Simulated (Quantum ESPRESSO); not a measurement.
# 1T-PtSSe, 1 layer, stepped through biaxial strain, part 5 of 7

Aim: how the results for 1T-PtSSe, 1 layer change with biaxial strain.

Quantum ESPRESSO 7.5; plane-wave DFT, PBE, GBRV ultrasoft pseudopotentials.

So far. Step 3 (Relaxation with pw.x, -4 %): The relaxation lowers the energy by 33 meV an atom. Step 6 (Bands along a path, -4 %): Along this path the valence top lies between Γ and M and the conduction bottom between K and Γ.

## Step 7: Relaxing the ions, -3 %

File m1.relax.in:

```
&control
  prefix = 'm1.relax'
  outdir = './out'
  pseudo_dir = './pseudo'
  nstep = 40
  forc_conv_thr = 0.0003
  calculation = 'relax'
  tstress = .true.
/
&system
  ibrav = 0
  nat = 3
  ntyp = 3
  ecutwfc = 50
  ecutrho = 250
  occupations = 'smearing'
  smearing = 'fd'
  degauss = 0.002
/
&electrons
  conv_thr = 1e-09
  mixing_beta = 0.4
  electron_maxstep = 120
  mixing_mode = 'plain'
/
&ions
/
ATOMIC_SPECIES
  Se  78.9710  se_pbe_v1.uspp.F.UPF
  Pt  195.0840  pt_pbe_v1.4.uspp.F.UPF
  S   32.0600  s_pbe_v1.4.uspp.F.UPF
CELL_PARAMETERS angstrom
  3.54826290224000 0.00000000000000 0.00000000000000
  -1.77413145112000 3.07288581246000 0.00000000000000
  0.00000000000000 0.00000000000000 17.12240764700000
ATOMIC_POSITIONS crystal
  Se  0.666666666700 0.333333333300 0.427764285100
  Pt  0.000000000000 0.000000000000 0.505791192200
  S   0.333333333300 0.666666666700 0.576184778600
K_POINTS automatic
  12 12 1 0 0 0
```

Run with:

```bash
$ OMP_NUM_THREADS=1 mpirun -n 8 pw.x -nk 8 -in m1.relax.in > m1.relax.out
```

What it wrote:

```text
[banner, memory and clock lines left out]
Program PWSCF v.7.5 starts
[...]
Message from routine setup:
[...]
number of electrons       =        28.00
     number of Kohn-Sham states=           18
     kinetic-energy cutoff     =      50.0000  Ry
     charge density cutoff     =     250.0000  Ry
[...]
number of k points=    19  Fermi-Dirac smearing, width (Ry)=  0.0020
[...]
Dense  grid:    84103 G-vectors     FFT dimensions: (  36,  36, 180)
[...]
negative rho (up, down):  1.882E-01 0.000E+00
     Starting wfcs are   20 randomized atomic wfcs
[...]
negative rho (up, down):  1.765E-01 0.000E+00
[...]
estimated scf accuracy    <       1.95979816 Ry
[...]
negative rho (up, down):  1.780E-01 0.000E+00
[...]
estimated scf accuracy    <       1.11449386 Ry
[...]
negative rho (up, down):  1.761E-01 0.000E+00
[...]
estimated scf accuracy    <       0.02095152 Ry
[...]
negative rho (up, down):  1.755E-01 0.000E+00
[...]
estimated scf accuracy    <       0.04822085 Ry
[...]
negative rho (up, down):  1.746E-01 0.000E+00
[...]
estimated scf accuracy    <       0.00600472 Ry
[...]
negative rho (up, down):  1.745E-01 0.000E+00
[...]
estimated scf accuracy    <       0.00240296 Ry
[...]
negative rho (up, down):  1.746E-01 0.000E+00
[...]
estimated scf accuracy    <       0.00004813 Ry
[...]
negative rho (up, down):  1.746E-01 0.000E+00
[...]
estimated scf accuracy    <       0.00000439 Ry
[...]
negative rho (up, down):  1.746E-01 0.000E+00
[...]
estimated scf accuracy    <       0.00000110 Ry
[...]
negative rho (up, down):  1.746E-01 0.000E+00
[...]
estimated scf accuracy    <       0.00000007 Ry
[...]
negative rho (up, down):  1.746E-01 0.000E+00
[...]
estimated scf accuracy    <       0.00000003 Ry
[...]
negative rho (up, down):  1.746E-01 0.000E+00
[...]
the Fermi energy is    -0.3458 ev
!    total energy              =    -278.46790169 Ry
     estimated scf accuracy    <          4.4E-10 Ry
     smearing contrib. (-TS)   =      -0.00000000 Ry
     internal energy E=F+TS    =    -278.46790169 Ry
[...]
one-electron contribution =    -933.41202486 Ry
     hartree contribution      =     470.53451101 Ry
     xc contribution           =     -95.11256181 Ry
     ewald contribution        =     279.52217396 Ry
     convergence has been achieved in  12 iterations
     negative rho (up, down):  1.746E-01 0.000E+00
[...]
Total force =     0.046923     Total SCF correction =     0.000091
[...]
negative rho (up, down):  1.746E-01 0.000E+00
[...]
negative rho (up, down):  1.748E-01 0.000E+00
[...]
negative rho (up, down):  1.748E-01 0.000E+00
[...]
estimated scf accuracy    <       0.00004876 Ry
[...]
negative rho (up, down):  1.748E-01 0.000E+00
[...]
estimated scf accuracy    <       0.00003694 Ry
[...]
negative rho (up, down):  1.748E-01 0.000E+00
[...]
estimated scf accuracy    <       0.00003029 Ry
[...]
negative rho (up, down):  1.749E-01 0.000E+00
[...]
estimated scf accuracy    <       0.00000851 Ry
[...]
negative rho (up, down):  1.749E-01 0.000E+00
[...]
estimated scf accuracy    <       0.00000020 Ry
[...]
negative rho (up, down):  1.749E-01 0.000E+00
[...]
estimated scf accuracy    <       0.00000007 Ry
[...]
negative rho (up, down):  1.749E-01 0.000E+00
[...]
estimated scf accuracy    <          2.3E-09 Ry
[...]
negative rho (up, down):  1.749E-01 0.000E+00
[...]
the Fermi energy is    -0.1464 ev
!    total energy              =    -278.46977983 Ry
     estimated scf accuracy    <          3.1E-10 Ry
     smearing contrib. (-TS)   =      -0.00000000 Ry
     internal energy E=F+TS    =    -278.46977983 Ry
[...]
one-electron contribution =    -929.71922373 Ry
     hartree contribution      =     468.71570610 Ry
     xc contribution           =     -95.08723885 Ry
     ewald contribution        =     277.62097665 Ry
     convergence has been achieved in   8 iterations
     negative rho (up, down):  1.749E-01 0.000E+00
[...]
Total force =     0.033291     Total SCF correction =     0.000049
[...]
negative rho (up, down):  1.749E-01 0.000E+00
[...]
negative rho (up, down):  1.755E-01 0.000E+00
[...]
negative rho (up, down):  1.756E-01 0.000E+00
[...]
estimated scf accuracy    <       0.00005616 Ry
[...]
negative rho (up, down):  1.756E-01 0.000E+00
[...]
estimated scf accuracy    <       0.00002440 Ry
[...]
negative rho (up, down):  1.756E-01 0.000E+00
[...]
estimated scf accuracy    <       0.00000694 Ry
[...]
negative rho (up, down):  1.756E-01 0.000E+00
[...]
estimated scf accuracy    <       0.00000036 Ry
[...]
negative rho (up, down):  1.756E-01 0.000E+00
[...]
estimated scf accuracy    <       0.00000089 Ry
[...]
negative rho (up, down):  1.756E-01 0.000E+00
[...]
estimated scf accuracy    <       0.00000007 Ry
[...]
negative rho (up, down):  1.756E-01 0.000E+00
[...]
estimated scf accuracy    <          1.8E-09 Ry
[...]
negative rho (up, down):  1.756E-01 0.000E+00
[...]
estimated scf accuracy    <          4.7E-10 Ry
[...]
negative rho (up, down):  1.756E-01 0.000E+00
[...]
the Fermi energy is     0.0496 ev
!    total energy              =    -278.47115771 Ry
     estimated scf accuracy    <          1.8E-11 Ry
     smearing contrib. (-TS)   =      -0.00000000 Ry
     internal energy E=F+TS    =    -278.47115771 Ry
[...]
one-electron contribution =    -925.48974480 Ry
     hartree contribution      =     466.63167031 Ry
     xc contribution           =     -95.05892112 Ry
     ewald contribution        =     275.44583790 Ry
     convergence has been achieved in   9 iterations
     negative rho (up, down):  1.756E-01 0.000E+00
[...]
Total force =     0.018647     Total SCF correction =     0.000013
[...]
negative rho (up, down):  1.756E-01 0.000E+00
[...]
negative rho (up, down):  1.760E-01 0.000E+00
[...]
negative rho (up, down):  1.760E-01 0.000E+00
[...]
estimated scf accuracy    <       0.00009313 Ry
[...]
negative rho (up, down):  1.760E-01 0.000E+00
[...]
estimated scf accuracy    <       0.00006089 Ry
[...]
negative rho (up, down):  1.760E-01 0.000E+00
[...]
estimated scf accuracy    <       0.00005292 Ry
[...]
negative rho (up, down):  1.761E-01 0.000E+00
[...]
estimated scf accuracy    <       0.00002769 Ry
[...]
negative rho (up, down):  1.761E-01 0.000E+00
[...]
estimated scf accuracy    <       0.00000038 Ry
[...]
negative rho (up, down):  1.761E-01 0.000E+00
[...]
estimated scf accuracy    <       0.00000015 Ry
[...]
negative rho (up, down):  1.761E-01 0.000E+00
[...]
estimated scf accuracy    <          3.3E-09 Ry
[...]
negative rho (up, down):  1.761E-01 0.000E+00
[...]
estimated scf accuracy    <          1.1E-09 Ry
[...]
negative rho (up, down):  1.761E-01 0.000E+00
[...]
the Fermi energy is    -0.0599 ev
!    total energy              =    -278.47181214 Ry
     estimated scf accuracy    <          3.3E-11 Ry
     smearing contrib. (-TS)   =      -0.00000000 Ry
     internal energy E=F+TS    =    -278.47181214 Ry
[...]
one-electron contribution =    -920.08196624 Ry
     hartree contribution      =     463.96640649 Ry
     xc contribution           =     -95.02365062 Ry
     ewald contribution        =     272.66739823 Ry
     convergence has been achieved in   9 iterations
     negative rho (up, down):  1.761E-01 0.000E+00
[...]
Total force =     0.001347     Total SCF correction =     0.000015
[...]
negative rho (up, down):  1.761E-01 0.000E+00
[...]
negative rho (up, down):  1.759E-01 0.000E+00
[...]
negative rho (up, down):  1.759E-01 0.000E+00
[...]
estimated scf accuracy    <       0.00000056 Ry
[...]
negative rho (up, down):  1.759E-01 0.000E+00
[...]
estimated scf accuracy    <       0.00000212 Ry
[...]
negative rho (up, down):  1.759E-01 0.000E+00
[...]
estimated scf accuracy    <       0.00000016 Ry
[...]
negative rho (up, down):  1.759E-01 0.000E+00
[...]
estimated scf accuracy    <       0.00000004 Ry
[...]
negative rho (up, down):  1.759E-01 0.000E+00
[...]
estimated scf accuracy    <          2.0E-09 Ry
[...]
negative rho (up, down):  1.759E-01 0.000E+00
[...]
estimated scf accuracy    <          4.8E-10 Ry
[...]
negative rho (up, down):  1.759E-01 0.000E+00
[...]
the Fermi energy is    -0.0635 ev
!    total energy              =    -278.47181435 Ry
     estimated scf accuracy    <          2.2E-11 Ry
     smearing contrib. (-TS)   =      -0.00000000 Ry
     internal energy E=F+TS    =    -278.47181435 Ry
[...]
one-electron contribution =    -919.82408127 Ry
     hartree contribution      =     463.83937638 Ry
     xc contribution           =     -95.02203298 Ry
     ewald contribution        =     272.53492353 Ry
     convergence has been achieved in   7 iterations
     negative rho (up, down):  1.759E-01 0.000E+00
[...]
Total force =     0.000516     Total SCF correction =     0.000015
[...]
negative rho (up, down):  1.759E-01 0.000E+00
[...]
negative rho (up, down):  1.759E-01 0.000E+00
[...]
negative rho (up, down):  1.759E-01 0.000E+00
[...]
estimated scf accuracy    <       0.00000012 Ry
[...]
negative rho (up, down):  1.759E-01 0.000E+00
[...]
estimated scf accuracy    <       0.00000064 Ry
[...]
negative rho (up, down):  1.759E-01 0.000E+00
[...]
estimated scf accuracy    <       0.00000002 Ry
[...]
negative rho (up, down):  1.759E-01 0.000E+00
[...]
estimated scf accuracy    <          3.7E-09 Ry
[...]
negative rho (up, down):  1.759E-01 0.000E+00
[...]
estimated scf accuracy    <          3.9E-10 Ry
[...]
negative rho (up, down):  1.759E-01 0.000E+00
[...]
estimated scf accuracy    <          3.9E-11 Ry
[...]
negative rho (up, down):  1.759E-01 0.000E+00
[...]
the Fermi energy is    -0.0645 ev
!    total energy              =    -278.47181457 Ry
     estimated scf accuracy    <          3.0E-12 Ry
     smearing contrib. (-TS)   =      -0.00000000 Ry
     internal energy E=F+TS    =    -278.47181457 Ry
[...]
one-electron contribution =    -919.79822774 Ry
     hartree contribution      =     463.82662922 Ry
     xc contribution           =     -95.02188773 Ry
     ewald contribution        =     272.52167168 Ry
     convergence has been achieved in   7 iterations
     negative rho (up, down):  1.759E-01 0.000E+00
[...]
Total force =     0.000172     Total SCF correction =     0.000004
[...]
negative rho (up, down):  1.759E-01 0.000E+00
[...]
```

The job ended after 58 s (8 MPI ranks of Arm Neoverse V1, shared host; peak memory 1 GiB; 7.8 min of CPU time).

The steps of the relaxation:

```csv
step,energy less that of the first step (eV),largest force (eV/Å)
1,0.0000,0.9188
2,-0.0256,0.6321
3,-0.0443,0.3412
4,-0.0532,0.0267
5,-0.0532,0.0108
6,-0.0532,0.0035
```

The atoms that moved most (Å):

```csv
atom,dx,dy,dz,length
Se1,0.000,0.000,-0.067,0.067
S3,0.000,0.000,0.061,0.061
Pt2,0.000,0.000,0.006,0.006
```

The relaxed structure:

```xyz
3
Lattice="3.5483 0.0000 0.0000 -1.7741 3.0729 0.0000 0.0000 0.0000 17.1224" Properties=species:S:1:pos:R:3
Se    1.7741    1.0243    7.2578
Pt    0.0000    0.0000    8.6659
S     0.0000    2.0486    9.9267
```

The relaxation lowers the energy by 18 meV an atom.

Read from the output:

```
free energy  : -3788.8021 eV
Fermi energy : -0.0645 eV
```

## Step 8: SCF with pw.x, -3 %

File m1.scf.in:

```
&control
  prefix = 'm1.scf'
  outdir = './out'
  pseudo_dir = './pseudo'
  calculation = 'scf'
  tprnfor = .true.
  tefield = .true.
  dipfield = .true.
/
&system
  ibrav = 0
  nat = 3
  ntyp = 3
  ecutwfc = 40
  ecutrho = 200
  occupations = 'smearing'
  smearing = 'fd'
  degauss = 0.002
  edir = 3
  emaxpos = 0.97
  eopreg = 0.04
  eamp = 0.0
  nbnd = 18
/
&electrons
  conv_thr = 1e-09
  mixing_beta = 0.4
  electron_maxstep = 120
  mixing_mode = 'plain'
/
ATOMIC_SPECIES
  Se  78.9710  se_pbe_v1.uspp.F.UPF
  Pt  195.0840  pt_pbe_v1.4.uspp.F.UPF
  S   32.0600  s_pbe_v1.4.uspp.F.UPF
CELL_PARAMETERS angstrom
  3.54826290224000 0.00000000000000 0.00000000000000
  -1.77413145112000 3.07288581246000 0.00000000000000
  0.00000000000000 0.00000000000000 17.12240764700000
ATOMIC_POSITIONS crystal
  Se  0.666666666700 0.333333333300 0.423875189800
  Pt  0.000000000000 0.000000000000 0.506113807500
  S   0.333333333300 0.666666666700 0.579751258600
K_POINTS automatic
  12 12 1 0 0 0
```

Run with:

```bash
$ OMP_NUM_THREADS=1 mpirun -n 8 pw.x -nk 8 -in m1.scf.in > m1.scf.out
```

What it wrote:

```text
[banner, memory and clock lines left out]
Program PWSCF v.7.5 starts
[...]
number of electrons       =        28.00
     number of Kohn-Sham states=           18
     kinetic-energy cutoff     =      40.0000  Ry
     charge density cutoff     =     200.0000  Ry
[...]
number of k points=    74  Fermi-Dirac smearing, width (Ry)=  0.0020
[...]
Dense  grid:    59929 G-vectors     FFT dimensions: (  32,  32, 150)
[...]
negative rho (up, down):  1.820E-01 0.000E+00
[...]
Starting wfcs are   20 randomized atomic wfcs
[...]
negative rho (up, down):  1.707E-01 0.000E+00
[...]
estimated scf accuracy    <       1.99411266 Ry
[...]
negative rho (up, down):  1.723E-01 0.000E+00
[...]
estimated scf accuracy    <       1.32061738 Ry
[...]
negative rho (up, down):  1.709E-01 0.000E+00
[...]
estimated scf accuracy    <       0.02081485 Ry
[...]
negative rho (up, down):  1.708E-01 0.000E+00
[...]
estimated scf accuracy    <       0.11445417 Ry
[...]
negative rho (up, down):  1.703E-01 0.000E+00
[...]
estimated scf accuracy    <       0.00626197 Ry
[...]
negative rho (up, down):  1.703E-01 0.000E+00
[...]
estimated scf accuracy    <       0.00238487 Ry
[...]
negative rho (up, down):  1.703E-01 0.000E+00
[...]
estimated scf accuracy    <       0.00021705 Ry
[...]
negative rho (up, down):  1.703E-01 0.000E+00
[...]
estimated scf accuracy    <       0.00001985 Ry
[...]
negative rho (up, down):  1.704E-01 0.000E+00
[...]
estimated scf accuracy    <       0.00000036 Ry
[...]
negative rho (up, down):  1.704E-01 0.000E+00
[...]
estimated scf accuracy    <       0.00000028 Ry
[...]
negative rho (up, down):  1.704E-01 0.000E+00
[...]
estimated scf accuracy    <       0.00000007 Ry
[...]
negative rho (up, down):  1.704E-01 0.000E+00
[...]
Total length         31.0624 bohr
[...]
estimated scf accuracy    <          2.3E-09 Ry
[...]
negative rho (up, down):  1.704E-01 0.000E+00
[...]
Computed dipole along edir(3) :
        Dipole               -0.0829 Ry au,         -0.2106 Debye
        Dipole field         -0.0008 Ry au,
        Potential amp.        0.0513 Ry
        Total length         31.0624 bohr
[...]
the Fermi energy is    -0.0758 ev
!    total energy              =    -278.47017170 Ry
     estimated scf accuracy    <          3.5E-10 Ry
     smearing contrib. (-TS)   =      -0.00000000 Ry
     internal energy E=F+TS    =    -278.47017170 Ry
[...]
one-electron contribution =    -919.78003973 Ry
     hartree contribution      =     463.81174412 Ry
     xc contribution           =     -95.02361626 Ry
     ewald contribution        =     272.52167169 Ry
     electric field correction =       0.00006848 Ry
     convergence has been achieved in  13 iterations
     negative rho (up, down):  1.704E-01 0.000E+00
[...]
Total force =     0.000060     Total SCF correction =     0.000050
[...]
```

Wall time 31 s (8 MPI ranks); peak memory 0.87 GiB.

Numbers from this step:

* free energy: -3788.7797 eV
* Fermi energy: -0.0758 eV
* dipole along the normal: -0.04385 e·Å
* valence top, on the run's zero: -0.9175 eV
* conduction bottom, on the run's zero: 0.5708 eV
* gap by band count: 1.488 eV

(Part 5 of 7 ends here.)

[Logs are printed without paths, hosts, clocks, repeated set-up lines and the standing remarks that a program may print on its own settings, such as how far it seeks lower states.]

[Hosts, paths, dates, database ids (printed as entryN), source tags and the programs' standing remarks are cut or masked in the printed files.]

[Maps of the electrostatic potential energy from the unnamed code leave out the sawtooth potential of an applied field or a dipole correction, so their vacuum need not be flat; planar profiles and work functions include it.]
